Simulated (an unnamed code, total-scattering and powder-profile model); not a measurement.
## InPb3C: G(r) from the structure

Space group Pm-3m (no. 221), a = 5.0835 Å.

```
site  atom    x    y    z
  3c    Pb    0  1/2  1/2
  1a    In    0    0    0
  1b     C  1/2  1/2  1/2
```

The structure is made up (other elements in a known structure type) and was relaxed with DFT (r2SCAN) in that symmetry; it need not be stable.

G(r) = 4πr[ρ(r) − ρ₀] is calculated in real space: each pair gives a Gaussian of variance (Ui + Uj)(1 − δ₂/r² + Qbroad²r²) and weight bi bj/⟨b⟩², damped by exp(−(Qdamp r)²/2) and cut at Qmax. Settings: neutron weights (absorption by In left out), Uiso Pb 0.01, In 0.0096, C 0.019 Å², Qmax 25 Å⁻¹, Qdamp 0.006 Å⁻¹, Qbroad 0 Å⁻¹, δ₂ 0 Å², r up to 20.0 Å.

Q: Where are the maxima of G(r), and which pairs make the first ones?

| maximum (Å) | G (Å⁻²) | heaviest pairs near it |
| --- | --- | --- |
| 2.54 | 1.1 | Pb–C 2.542 Å, 2 per Pb on average |
| 3.59 | 6.2 | Pb–Pb 3.595 Å, 8 per Pb on average; Pb–In 3.595 Å, 4 per Pb on average |

Weights bi bj/⟨b⟩² an atom pair: Pb–Pb 1.46, Pb–In 0.63, Pb–C 1.03, In–In 0.27, In–C 0.45, C–C 0.73.

Maxima of clear prominence from the shortest distance on, r in Å (G in Å⁻²): 2.54 (1.1), 3.59 (6.2), 5.08 (1.0), 5.68 (1.4), 6.22 (6.2), 7.20 (1.6), 8.03 (3.5), 9.50 (7.7), 10.76 (3.9), 11.40 (2.1), 12.48 (0.5), 12.95 (8.1), 13.87 (3.9), 14.80 (2.7), 15.66 (4.3), 16.40 (3.2), 17.17 (1.3), 17.96 (5.1), 18.66 (6.3).

r in Å, G in Å⁻²: 0.90 -0.4, 1.00 -0.5, 1.10 -0.5, 1.20 -0.6, 1.30 -0.6, 1.40 -0.7, 1.50 -0.7, 1.60 -0.8, 1.70 -0.8, 1.80 -0.9, 1.90 -0.9, 2.00 -0.9, 2.10 -0.9, 2.20 -0.7, 2.30 -0.3, 2.40 0.5, 2.50 1.0, 2.60 0.9, 2.70 0.2, 2.80 -0.6, 2.90 -1.1, 3.00 -1.4, 3.10 -1.5, 3.20 -1.4, 3.30 -0.7, 3.40 1.4, 3.50 4.6, 3.60 6.2, 3.70 4.2, 3.80 0.9, 3.90 -1.1, 4.00 -1.7, 4.10 -1.8, 4.20 -1.6, 4.30 -1.4, 4.40 -1.3, 4.50 -1.5, 4.60 -1.8, 4.70 -2.0, 4.80 -1.7, 4.90 -0.8, 5.00 0.5, 5.10 1.0, 5.20 0.1, 5.30 -1.1, 5.40 -1.2, 5.50 -0.3, 5.60 1.0, 5.70 1.3, 5.80 0.5, 5.90 -0.4, 6.00 0.4, 6.10 3.4, 6.20 6.0, 6.30 4.9, 6.40 1.2, 6.50 -1.7, 6.60 -2.9, 6.70 -3.1, 6.80 -3.1, 6.90 -2.6, 7.00 -1.2, 7.10 0.7, 7.20 1.6, 7.30 0.8, 7.40 -0.2, 7.50 -0.2, 7.60 0.3, 7.70 0.2, 7.80 0.2, 7.90 1.7, 8.00 3.4, 8.10 2.8, 8.20 0.2, 8.30 -1.8, 8.40 -2.5, 8.50 -2.6, 8.60 -2.4, 8.70 -1.7, 8.80 -1.2, 8.90 -1.3, 9.00 -1.6, 9.10 -1.5, 9.20 -0.8, 9.30 1.3, 9.40 5.3, 9.50 7.7, 9.60 5.3, 9.70 0.2, 9.80 -3.1, 9.90 -4.1, 10.00 -3.8, 10.10 -2.9, 10.20 -2.0, 10.30 -1.2, 10.40 -0.3, 10.50 0.6, 10.60 1.8, 10.70 3.5, 10.80 3.7, 10.90 1.2, 11.00 -1.7, 11.10 -2.6, 11.20 -1.2, 11.30 1.0, 11.40 2.1, 11.50 1.4, 11.60 0.4, 11.70 0.1, 11.80 0.4

Partial contributions at the maxima (each with its share of the baseline):

```csv
r (Å),Pb-Pb,Pb-In,Pb-C,In-In,In-C,C-C
2.50,-0.6,-0.2,1.9,0.0,0.0,0.0
3.60,4.6,2.1,-0.4,0.0,-0.1,-0.1
5.10,1.6,-0.4,-0.6,0.2,-0.1,0.3
5.70,-1.4,-0.4,3.4,0.0,-0.1,-0.1
6.20,4.7,2.3,-0.7,0.0,-0.1,-0.1
7.20,2.3,-0.5,-0.7,0.2,-0.1,0.4
8.00,2.7,1.5,-0.6,0.0,-0.1,-0.1
9.50,5.9,2.9,-0.8,0.0,-0.2,-0.1
10.80,2.7,1.6,-0.5,-0.1,0.0,-0.1
11.40,2.2,-0.8,0.0,0.3,0.0,0.5
12.50,1.4,-0.9,-0.4,0.2,-0.2,0.4
13.00,5.5,2.9,-1.0,-0.1,0.3,-0.2
```

Measured cost: 11 s on 4 threads of AMD EPYC 9B14 (Zen 4), shared host (unnamed code, cell relaxation, r2SCAN, InPb3C, 5 atoms, k-mesh 6×6×6, cutoff 500 eV).

[Logs are printed without paths, hosts, clocks, repeated set-up lines and the standing remarks that a program may print on its own settings, such as how far it seeks lower states.]

[A formula made up here can match a known compound.]
